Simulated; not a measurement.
**Simulated STM of Cr monolayer on Ru(0001), started antiferromagnetic**

What would an STM show on Cr monolayer on Ru(0001), started antiferromagnetic at several biases?

Calculated with an electronic-structure code; plane-wave DFT, PBE, built-in PAW, in the first sound run; inputs show where later runs differ.

## Step 1: Set-up

The cell holds 10 atoms: 8 Ru and 2 Cr. Cell: a = 5.400 Å, b = 2.700 Å, c = 25.492 Å, α = 90.0°, β = 90.0°, γ = 60.0°. Vacuum lies along c.

## Step 2: Relaxing the slab

The structure is relaxed first, because levels and dipoles at a surface follow the positions of the outer atoms.

File input.yaml:

```yaml
crystal:
  lattice:
    - [5.4, 0.0, 0.0]
    - [1.35, 2.3382685902, 0.0]
    - [0.0, 0.0, 25.4920843836]
  atoms:
    - { symbol: Ru, position: [0.0, 0.0, 0.3334368376] }
    - { symbol: Ru, position: [0.5, 0.0, 0.3334368376] }
    - { symbol: Ru, position: [0.33333333, 0.66666667, 0.4173217003] }
    - { symbol: Ru, position: [0.83333333, 0.66666667, 0.4173217003] }
    - { symbol: Ru, position: [0.0, 0.0, 0.5012065631] }
    - { symbol: Ru, position: [0.5, 0.0, 0.5012065631] }
    - { symbol: Ru, position: [0.33333333, 0.66666667, 0.5850914259] }
    - { symbol: Ru, position: [0.83333333, 0.66666667, 0.5850914259] }
    - { symbol: Cr, position: [0.0, 0.0, 0.6665631624], spin: 3.0 }
    - { symbol: Cr, position: [0.5, 0.0, 0.6665631624], spin: -3.0 }
magnetization:
  spin_polarized: true
kpoints:
  mp_grid: { grid: [6, 12, 1] }
hamiltonian:
  xc: pbe
scf:
  occupations: { method: fermi_dirac, width: 0.1 }
  convergence: { dr2_threshold: 1.0e-08 }
efield:
  axis: 3
  dipole_correction: true
  ramp_position: 0.97
  ramp_width: 0.06
relax:
  f_tol: 0.015
  max_steps: 90
  constraints: [{ sites: [0, 1, 2, 3] }]
output:
  write_potential: true
  write_density: true
  volumetric_format: npy
```

On the command line:

```sh
$ dft run input.yaml --threads 8 --pin off --max-ram 12288MiB --backend cpu --events-out ev --progress --plain --runs-dir out
```

Numbers of over 12 decimals in the logs are rounded to 6 here.

The program printed:

```text
Engine: dft, aarch64-unknown-linux-gnu
Pseudopotentials: kind: paw
Pseudopotential: Ru, paw, valence charge 16, recommended cutoff 420 eV (normal), Ru.paw
Pseudopotential: Cr, paw, valence charge 14, recommended cutoff 420 eV (normal), Cr.paw
Functional definition: PBE
  parameter kappa = 0.804
  parameter beta = 0.066725
  exchange = pbe_x(kappa = kappa, mu = beta*pi^2/3)
  correlation = pbe_c(beta = beta)
Crystal: 10 atoms, lattice volume = 321.880 Å³
Basis set: ecut = 420 eV, 6291 PW (Γ), exchange–correlation on 80×40×360 points (8 copies of the dense FFT grid, shifted against one another)
Bands: 98, of which v1, the nominal top of the filled ones, is band 78 counted from 1 (77 counted from 0)
Symmetry: 2 space group operations
k-points: 25 of 72 (time reversal used)
Non-local potential: Ru, projectors of the file, l = 0: 3, l = 1: 2, l = 2: 2, l = 3: 1
Non-local potential: Cr, projectors of the file, l = 0: 3, l = 1: 2, l = 2: 3, l = 3: 1
PAW form: soft (Blöchl's): semilocal exchange-correlation on the pseudo side does not see the compensation charge
PAW one-centre angular grid: Ru, 590 points (default); XC on 64 Gauss nodes
PAW one-centre angular grid: Cr, 590 points (default); XC on 64 Gauss nodes
Initial density: superposition of atomic densities (neutral atoms: chi_scale 0, normalization atom)
Starting moments: Σ|m| = 6 μB on 2 of 10 sites
Initial wavefunctions: pseudopotential atomic-orbital guess
Functional: x = pbe(κ = 0.804, μ = 0.219515), c = pbe(β = 0.066725)
SCF iter   1: F=—  HF=-53787.676636 eV  |F-HF|=—  |Δ(HF+E_count)|=         —  Δρ=4.30e-2 (↑4.30e-2 ↓4.30e-2)  dr2=4.74e1  dr2_m=2.39e-1  M=-0.001 μB ∫|m|=5.199 μB  β_m=0.30  ethr=3.10e-3  p=-0.000 e·Å  D=-6.44e-7 V/Å  ΔV_dip=0.00 eV  dr2_dipole=4.58e0  V_vac-E_F(+/−)=6.05/6.05 eV  ⟨swp⟩=7.7  Hψ=20726  notcnv=0  defer=22
Mixer restart at iter 1: flushing history
efield: sawtooth ramp at fractional position 0.9700 (set: `efield.ramp_position`, or a place that a band, a saddle search or an elastic batch's reference lends), width 0.0600; the density the first Hamiltonian is built on has a dipole p = -0.000 e·Å; the dipole correction subtracts the counter field D = -6.44e-7 V/Å, which shifts the + side's vacuum level by +0.00 eV against the − side's; the planar-averaged density in the ramp window peaks in size at 6.7e-6 e/Å³
preconditioner: auto → LDOS  [metal: Δε(μ)=0.001 eV  Ē_g=5.253 eV  σ=0.100 eV  W_gap=0.00  n_scr=62 (ndim 8)  ℏωp=18.0 eV  f_vac=0.524  D(μ)=10.23/eV (n_scr^D=62)]
spin=Collinear: LDOS preconditioning applied to the charge; magnetization (m = ρ↑ − ρ↓) channel mixes plain (no charge-response kernel on spin).
SCF iter   2: F=—  HF=-53781.457245 eV  |F-HF|=—  |Δ(HF+E_count)|=    6.22e0  Δρ=1.93e-2 (↑1.93e-2 ↓1.93e-2)  dr2=1.33e1  dr2_m=2.40e-2  M=-0.000 μB ∫|m|=5.429 μB  β_m=0.40  ethr=3.10e-3  p=-0.002 e·Å  D=-8.84e-4 V/Å  ΔV_dip=0.02 eV  dr2_dipole=1.35e0  V_vac-E_F(+/−)=5.79/5.76 eV  ⟨swp⟩=2.5  Hψ=10268  notcnv=0  defer=34
density mixer auto → msr1: a metal under ldos (density of states about μ 2.30 of a free-electron gas's, 62 screened modes)
SCF iter   3: F=—  HF=-53780.278147 eV  |F-HF|=—  |Δ(HF+E_count)|=    1.18e0  Δρ=6.09e-3 (↑6.09e-3 ↓6.09e-3)  dr2=7.63e-1  dr2_m=9.30e-3  M=-0.000 μB ∫|m|=5.570 μB  β_m=0.48  ethr=3.10e-3  p=0.008 e·Å  D=4.48e-3 V/Å  ΔV_dip=-0.11 eV  dr2_dipole=5.71e-2  V_vac-E_F(+/−)=5.38/5.49 eV  ⟨swp⟩=2.6  Hψ=8532  notcnv=0  defer=34
SCF iter   4: F=—  HF=-53780.284262 eV  |F-HF|=—  |Δ(HF+E_count)|=   6.12e-3  Δρ=1.92e-3 (↑1.92e-3 ↓1.92e-3)  dr2=4.99e-2  dr2_m=1.46e-3  M=-0.000 μB ∫|m|=5.604 μB  β_m=0.50  ethr=4.89e-4  p=0.012 e·Å  D=6.91e-3 V/Å  ΔV_dip=-0.18 eV  dr2_dipole=8.15e-4  V_vac-E_F(+/−)=5.08/5.26 eV  ⟨swp⟩=2.6  Hψ=7644  notcnv=0  defer=28
SCF iter   5: F=—  HF=-53780.297255 eV  |F-HF|=—  |Δ(HF+E_count)|=         —  Δρ=8.10e-4 (↑8.10e-4 ↓8.03e-4)  dr2=8.15e-3  dr2_m=4.19e-4  M=-0.000 μB ∫|m|=5.626 μB  β_m=0.50  ethr=3.20e-5  p=0.016 e·Å  D=9.21e-3 V/Å  ΔV_dip=-0.23 eV  dr2_dipole=8.90e-6  V_vac-E_F(+/−)=4.93/5.16 eV  ⟨swp⟩=2.2  Hψ=7682  notcnv=0  defer=28
SCF iter   6: F=—  HF=-53780.300188 eV  |F-HF|=—  |Δ(HF+E_count)|=   2.93e-3  Δρ=4.48e-4 (↑4.48e-4 ↓4.45e-4)  dr2=3.47e-3  dr2_m=1.72e-4  M=-0.000 μB ∫|m|=5.641 μB  β_m=0.75  ethr=5.22e-6  p=0.019 e·Å  D=1.06e-2 V/Å  ΔV_dip=-0.27 eV  dr2_dipole=2.23e-4  V_vac-E_F(+/−)=4.86/5.12 eV  ⟨swp⟩=1.9  Hψ=6561  notcnv=0  defer=28
SCF iter   7: F=—  HF=-53780.301422 eV  |F-HF|=—  |Δ(HF+E_count)|=   1.23e-3  Δρ=2.11e-4 (↑2.11e-4 ↓2.08e-4)  dr2=3.06e-4  dr2_m=9.53e-5  M=-0.000 μB ∫|m|=5.671 μB  β_m=0.88  ethr=2.22e-6  p=0.023 e·Å  D=1.28e-2 V/Å  ΔV_dip=-0.33 eV  dr2_dipole=7.82e-5  V_vac-E_F(+/−)=4.75/5.08 eV  ⟨swp⟩=2.2  Hψ=6805  notcnv=0  defer=28
SCF iter   8: F=—  HF=-53780.301458 eV  |F-HF|=—  |Δ(HF+E_count)|=   3.55e-5  Δρ=1.06e-4 (↑1.06e-4 ↓1.03e-4)  dr2=1.38e-4  dr2_m=1.44e-5  M=-0.000 μB ∫|m|=5.670 μB  β_m=0.75  ethr=1.96e-7  p=0.024 e·Å  D=1.38e-2 V/Å  ΔV_dip=-0.35 eV  dr2_dipole=9.20e-6  V_vac-E_F(+/−)=4.72/5.07 eV  ⟨swp⟩=3.2  Hψ=9167  notcnv=0  defer=28
SCF iter   9: F=—  HF=-53780.301443 eV  |F-HF|=—  |Δ(HF+E_count)|=   1.52e-5  Δρ=4.19e-5 (↑4.19e-5 ↓4.14e-5)  dr2=3.14e-5  dr2_m=2.58e-6  M=-0.000 μB ∫|m|=5.673 μB  β_m=0.70  ethr=8.86e-8  p=0.025 e·Å  D=1.38e-2 V/Å  ΔV_dip=-0.35 eV  dr2_dipole=8.64e-6  V_vac-E_F(+/−)=4.72/5.07 eV  ⟨swp⟩=2.7  Hψ=7912  notcnv=0  defer=28
SCF iter  10: F=—  HF=-53780.301444 eV  |F-HF|=—  |Δ(HF+E_count)|=   1.86e-6  Δρ=1.93e-5 (↑1.93e-5 ↓1.91e-5)  dr2=9.50e-6  dr2_m=7.20e-7  M=-0.000 μB ∫|m|=5.673 μB  β_m=0.60  ethr=2.02e-8  p=0.025 e·Å  D=1.41e-2 V/Å  ΔV_dip=-0.36 eV  dr2_dipole=4.50e-6  V_vac-E_F(+/−)=4.71/5.07 eV  ⟨swp⟩=2.4  Hψ=7272  notcnv=0  defer=28
SCF iter  11: F=—  HF=-53780.301445 eV  |F-HF|=—  |Δ(HF+E_count)|=   2.98e-7  Δρ=6.52e-6 (↑6.52e-6 ↓6.39e-6)  dr2=1.05e-6  dr2_m=7.44e-8  M=-0.000 μB ∫|m|=5.674 μB  β_m=0.56  ethr=6.09e-9  p=0.025 e·Å  D=1.42e-2 V/Å  ΔV_dip=-0.36 eV  dr2_dipole=6.78e-7  V_vac-E_F(+/−)=4.71/5.07 eV  ⟨swp⟩=2.1  Hψ=6966  notcnv=0  defer=28
SCF iter  12: F=—  HF=-53780.301445 eV  |F-HF|=—  |Δ(HF+E_count)|=   2.74e-7  Δρ=3.17e-6 (↑3.13e-6 ↓3.17e-6)  dr2=2.64e-8  dr2_m=2.45e-8  M=-0.000 μB ∫|m|=5.674 μB  β_m=0.78  ethr=6.76e-10  p=0.025 e·Å  D=1.43e-2 V/Å  ΔV_dip=-0.36 eV  dr2_dipole=3.52e-10  V_vac-E_F(+/−)=4.71/5.07 eV  ⟨swp⟩=2.4  Hψ=7572  notcnv=0  defer=28
[...]
SCF iter   4: F=—  HF=-53780.324478 eV  |F-HF|=—  |Δ(HF+E_count)|=   1.23e-5  Δρ=2.66e-5 (↑2.66e-5 ↓2.66e-5)  dr2=2.47e-5  dr2_m=1.24e-6  M=-0.000 μB ∫|m|=5.497 μB  β_m=0.61  ethr=2.74e-8  p=0.026 e·Å  D=1.48e-2 V/Å  ΔV_dip=-0.38 eV  dr2_dipole=1.09e-5  V_vac-E_F(+/−)=4.71/5.08 eV  ⟨swp⟩=3.0  Hψ=9670  notcnv=0  defer=30
SCF iter   5: F=—  HF=-53780.324479 eV  |F-HF|=—  |Δ(HF+E_count)|=   1.55e-6  Δρ=2.14e-5 (↑2.13e-5 ↓2.14e-5)  dr2=9.76e-7  dr2_m=1.23e-6  M=0.000 μB ∫|m|=5.495 μB  β_m=0.73  ethr=1.59e-8  p=0.026 e·Å  D=1.48e-2 V/Å  ΔV_dip=-0.38 eV  dr2_dipole=3.69e-10  V_vac-E_F(+/−)=4.70/5.08 eV  ⟨swp⟩=2.0  Hψ=6895  notcnv=0  defer=30
SCF iter   6: F=—  HF=-53780.324480 eV  |F-HF|=—  |Δ(HF+E_count)|=   7.51e-7  Δρ=1.99e-5 (↑1.99e-5 ↓1.99e-5)  dr2=9.96e-7  dr2_m=1.05e-6  M=-0.000 μB ∫|m|=5.494 μB  β_m=0.73  ethr=6.26e-10  p=0.026 e·Å  D=1.48e-2 V/Å  ΔV_dip=-0.38 eV  dr2_dipole=1.94e-7  V_vac-E_F(+/−)=4.70/5.08 eV  ⟨swp⟩=2.9  Hψ=10487  notcnv=0  defer=30
SCF iter   7: F=—  HF=-53780.324480 eV  |F-HF|=—  |Δ(HF+E_count)|=   4.46e-8  Δρ=9.25e-6 (↑9.25e-6 ↓9.24e-6)  dr2=5.70e-7  dr2_m=2.01e-7  M=0.000 μB ∫|m|=5.493 μB  β_m=0.64  ethr=6.26e-10  p=0.026 e·Å  D=1.48e-2 V/Å  ΔV_dip=-0.38 eV  dr2_dipole=1.89e-8  V_vac-E_F(+/−)=4.70/5.08 eV  ⟨swp⟩=2.2  Hψ=7156  notcnv=0  defer=30
SCF iter   8: F=—  HF=-53780.324480 eV  |F-HF|=—  |Δ(HF+E_count)|=   6.50e-8  Δρ=1.56e-6 (↑1.56e-6 ↓1.56e-6)  dr2=1.62e-8  dr2_m=5.62e-9  M=0.000 μB ∫|m|=5.493 μB  β_m=0.66  ethr=3.65e-10  p=0.026 e·Å  D=1.48e-2 V/Å  ΔV_dip=-0.38 eV  dr2_dipole=1.68e-9  V_vac-E_F(+/−)=4.70/5.08 eV  ⟨swp⟩=2.0  Hψ=6910  notcnv=0  defer=30
SCF iter   9: F=—  HF=-53780.324480 eV  |F-HF|=—  |Δ(HF+E_count)|=   2.03e-8  Δρ=7.44e-7 (↑7.39e-7 ↓7.44e-7)  dr2=4.85e-8  dr2_m=4.00e-10  M=-0.000 μB ∫|m|=5.493 μB  β_m=0.66  ethr=1.04e-11  p=0.026 e·Å  D=1.48e-2 V/Å  ΔV_dip=-0.38 eV  dr2_dipole=2.19e-8  V_vac-E_F(+/−)=4.70/5.08 eV  ⟨swp⟩=3.3  Hψ=10692  notcnv=0  defer=30
SCF iter  10: F=—  HF=-53780.324480 eV  |F-HF|=—  |Δ(HF+E_count)|=   4.04e-9  Δρ=5.47e-7 (↑5.47e-7 ↓5.44e-7)  dr2=3.17e-8  dr2_m=1.32e-10  M=-0.000 μB ∫|m|=5.493 μB  β_m=0.83  ethr=1.04e-11  p=0.026 e·Å  D=1.48e-2 V/Å  ΔV_dip=-0.38 eV  dr2_dipole=1.36e-8  V_vac-E_F(+/−)=4.70/5.08 eV  ⟨swp⟩=2.1  Hψ=5626  notcnv=0  defer=30
SCF iter  11: F=—  HF=-53780.324480 eV  |F-HF|=—  |Δ(HF+E_count)|=   1.12e-9  Δρ=4.64e-7 (↑4.53e-7 ↓4.64e-7)  dr2=1.68e-8  dr2_m=9.07e-11  M=-0.000 μB ∫|m|=5.493 μB  β_m=0.91  ethr=1.04e-11  p=0.026 e·Å  D=1.48e-2 V/Å  ΔV_dip=-0.38 eV  dr2_dipole=7.02e-9  V_vac-E_F(+/−)=4.70/5.08 eV  ⟨swp⟩=1.6  Hψ=5098  notcnv=0  defer=30
SCF iter  12: F=-53780.324480 eV  HF=-53780.324480 eV  |F-HF|=1.02e-10  |Δ(HF+E_count)|=  4.00e-10  Δρ=5.24e-8 (↑5.24e-8 ↓4.89e-8)  dr2=5.11e-11  dr2_m=2.48e-12  M=0.000 μB ∫|m|=5.493 μB  ethr=6.41e-12  p=0.026 e·Å  D=1.48e-2 V/Å  ΔV_dip=-0.38 eV  dr2_dipole=4.82e-12  V_vac-E_F(+/−)=4.70/5.08 eV  ⟨swp⟩=7.8  Hψ=25083  notcnv=0
SCF 5 converged in 12 iterations: F = -53780.324480 eV  dr2 = 5.11e-11
  greatest PAW one-centre occupation: 1.000 electrons in one spin orbital (limit 2), on the Cr atom at site 8 (counted from 0), in its partial waves of l = 0
relax step   5: F+E_penalty+E_count = -53780.32447981 eV  Δ(F+E_penalty+E_count) = -2.948e-4 eV  max|allowed force component| = 1.457e-3 eV/Å  Δτ_max = 0.0081 Å  (12 SCF iters, accepted)
NSCF: frozen V_eff on 25 k-points
the band table was solved once a step of the walk had ended and its energy, with any forces and stress, was formed, with the checks that follow a solve (21840 applications of the Hamiltonian). They found nothing against the state; the energy, forces and stress were not computed again (output.eigenvalues in the input reference)
WARN: The output density's exchange-correlation potential varies sharply where the density is thin. Do not read a vacuum level from v_tot or v_xc, or from such a field of the output density. On a cell that repeats whose density bears no net charge and no dipole along the vacuum's axis use v_es (v_loc + v_h of the components); under efield.dipole_correction with no amplitude use v_es + v_field, which holds any externa [...]
SCF converged after 12 iterations
Magnetization: 0.0000 μB (78.0000 up, 78.0000 down)
Absolute magnetization: 5.4977 μB (∫|ρ↑−ρ↓|, with the PAW one-centre terms)
Spin contamination: 2.1870 ħ² per cell (⟨S²⟩ above its minimum at these occupations)
Per-site moments (μB) at R_I (Å): [(0.013701, 1.091587), (-0.013701, 1.091587), (0.026934, 1.088530), (-0.026934, 1.088530), (-0.018897, 1.088530), (0.018897, 1.088530), (0.042381, 1.063163), (-0.042381, 1.063163), (2.265242, 1.063163), (-2.265242, 1.063163)]
Free energy (F): -53780.324480 eV
Harris-Foulkes:  -53780.324480 eV  (|F-HF|=1.02e-10)
Internal energy: -53779.972548 eV  (E = F + TS)
E sigma→0 (E₀):  -53780.148514 eV
Entropy (-TS):   -0.351932 eV (-35.193 meV/atom)
Fermi energy:    6.541007 eV
Dipole field:    D = 0.014821 V/Å  (p = 0.026364 e·Å, saw-weighted, corrected)
Work function:   Φ+ = 4.7037 eV   Φ− = 5.0815 eV
Levels:          The Fermi level and band energies are counted from a zero that moves with the ramp; work functions are not
--- Per-component energies (eV) ---
  E_band       = -3213.529950
  E_kinetic    = 4792.214055
  E_local      = -271919.254143  (includes V_loc(G=0)·N_el)
  E_nonlocal   = 2910.184039
  E_hartree    = 132761.976169
  E_xc         = -1797.153636
  E_vxc        = -2261.005725  (∫ρ·V_xc dr)
  E_paw        = -30080.859191  (= ΣΔE_a)
  E_vpaw       = -2259.793199  (= ΣTr[D̂ρ^β])
  E_aug_tail   = -0.000766  (compensation charges beyond the density's cutoff)
  E_efield     = 0.000195  (sawtooth field / dipole correction)
  E_vefield    = 0.174562  (∫n·V_field dr)
  E_ewald      = 109552.920730
  E_smearing   = -0.351932  (= −TS)
  E_closure    = -0.000000  (closes the sum)
  Σ components = -53780.324480   (vs F -53780.324480, Δ=0.00e0)
--- Forces (eV/Å), atoms counted from 1 ---
  atom   1  Ru    -0.00426462     0.00246218     0.54671688
  atom   2  Ru    -0.00426458     0.00246215     0.54671687
  atom   3  Ru     0.00451951    -0.00260934    -0.54896761
  atom   4  Ru     0.00451949    -0.00260933    -0.54896759
  atom   5  Ru    -0.00032647     0.00018849     0.00066680
  atom   6  Ru    -0.00032646     0.00018848     0.00066688
  atom   7  Ru     0.00145708    -0.00084125     0.00032344
  atom   8  Ru     0.00145748    -0.00084148     0.00032375
  atom   9  Cr    -0.00138557     0.00079996     0.00126144
  atom  10  Cr    -0.00138561     0.00079998     0.00126109
  max |Σ_I F_I| component: 1.96e-6 eV/Å
--- Band table (eV; the first three rows and the last of 50) ---
  k-point 0 ↑: bands = [... 74 lower, 6.0932, 6.2754, 6.5417, 6.6430, 6.7390, 7.0022, 7.1064, 7.2462, ... 16 higher]
  k-point 1 ↑: bands = [... 74 lower, 5.9388, 6.1372, 6.3198, 6.4067, 6.5755, 6.6647, 6.9417, 6.9742, ... 16 higher]
  k-point 2 ↑: bands = [... 74 lower, 5.6200, 5.7148, 5.8035, 6.1051, 6.2093, 6.3217, 6.5706, 6.7977, ... 16 higher]
  k-point 24 ↓: bands = [... 74 lower, 5.8532, 6.1552, 6.6412, 6.6599, 6.7612, 6.9659, 7.0824, 7.6533, ... 16 higher]
--- Relaxed structure (5 steps of the walk, 5 accepted, 0 SCFs on fresh bases) ---
  F+E_penalty+E_count = -53780.32447981 eV   max|allowed force component| = 1.457e-3 eV/Å
  atoms:
    - { symbol: Ru, position: [0.0, 0.0, 0.3334368376] }
    - { symbol: Ru, position: [0.5, 0, 0.3334368376] }
    - { symbol: Ru, position: [0.33333333, 0.66666667, 0.417322] }
    - { symbol: Ru, position: [0.833333, 0.666667, 0.417322] }
    - { symbol: Ru, position: [-0.000387929, 0.000387929, 0.500873] }
    - { symbol: Ru, position: [0.499612, 0.00038793, 0.500873] }
    - { symbol: Ru, position: [0.334981, 0.665019, 0.587027] }
    - { symbol: Ru, position: [0.834981, 0.665019, 0.587027] }
    - { symbol: Cr, position: [-0.00398295, 0.00398295, 0.667927] }
    - { symbol: Cr, position: [0.496017, 0.00398295, 0.667927] }
```

The job ended after 5.1 min (8 threads of Arm Neoverse N1, shared host; peak memory 2.1 GiB; 36 min of CPU time).

The steps of the relaxation:

```
step  energy less that of the first step (eV)  largest force component (eV/Å)
   1                                   0.0000                          0.3956
   2                                  -0.0183                          0.1148
   3                                  -0.0221                          0.0563
   4                                  -0.0227                          0.0359
   5                                  -0.0230                          0.0015
```

Forces are held to the 2 operations that the run works with; a distortion that breaks them can't arise in this run.

The atoms that moved most (Å):

```
atom      dx      dy      dz  length
 Ru7   0.007  -0.004   0.049   0.050
 Ru8   0.007  -0.004   0.049   0.050
Cr10  -0.016   0.009   0.035   0.039
 Cr9  -0.016   0.009   0.035   0.039
 Ru6  -0.002   0.001  -0.009   0.009
 Ru5  -0.002   0.001  -0.009   0.009
```

Final coordinates:

```cif
data_structure
_symmetry_space_group_name_H-M 'P 1'
_symmetry_Int_Tables_number 1
_cell_length_a 5.4000
_cell_length_b 2.7000
_cell_length_c 25.4921
_cell_angle_alpha 90.000
_cell_angle_beta 90.000
_cell_angle_gamma 60.000
_cell_volume 321.88
loop_
_atom_site_label
_atom_site_type_symbol
_atom_site_fract_x
_atom_site_fract_y
_atom_site_fract_z
_atom_site_occupancy
Ru1 Ru 0.00000 0.00000 0.33344 1
Ru2 Ru 0.50000 0.00000 0.33344 1
Ru3 Ru 0.33333 0.66667 0.41732 1
Ru4 Ru 0.83333 0.66667 0.41732 1
Ru5 Ru 0.99961 0.00039 0.50087 1
Ru6 Ru 0.49961 0.00039 0.50087 1
Ru7 Ru 0.33498 0.66502 0.58703 1
Ru8 Ru 0.83498 0.66502 0.58703 1
Cr9 Cr 0.99602 0.00398 0.66793 1
Cr10 Cr 0.49602 0.00398 0.66793 1
```

Numbers from this step:

```yaml
energy_at_zero_smearing: -53780.1485 eV
work_function_upper_face: 4.704 eV
work_function_lower_face: 5.082 eV
dipole_along_the_normal: 0.02636 e·Å
step_between_the_vacuum_levels: -0.3778 eV
```

Site moment by atom:

```
atom  site moment (μB)
 Ru1              0.01
 Ru2             -0.01
 Ru3              0.03
 Ru4             -0.03
 Ru5             -0.02
 Ru6              0.02
 Ru7              0.04
 Ru8             -0.04
 Cr9              2.27
Cr10             -2.27
```

The relaxation took 5 steps and lowered the energy by 0.023 eV; the largest force on the free atoms ends at 0.0015 eV/Å.

The work function of the upper face is 4.70 eV.

(Continued in part 2 of 5.)

[Logs are printed without paths, hosts, clocks, repeated set-up lines and the standing remarks that a program may print on its own settings, such as how far it seeks lower states.]

[Hosts, paths, dates, database ids (printed as entryN), source tags and the programs' standing remarks are cut or masked in the printed files.]
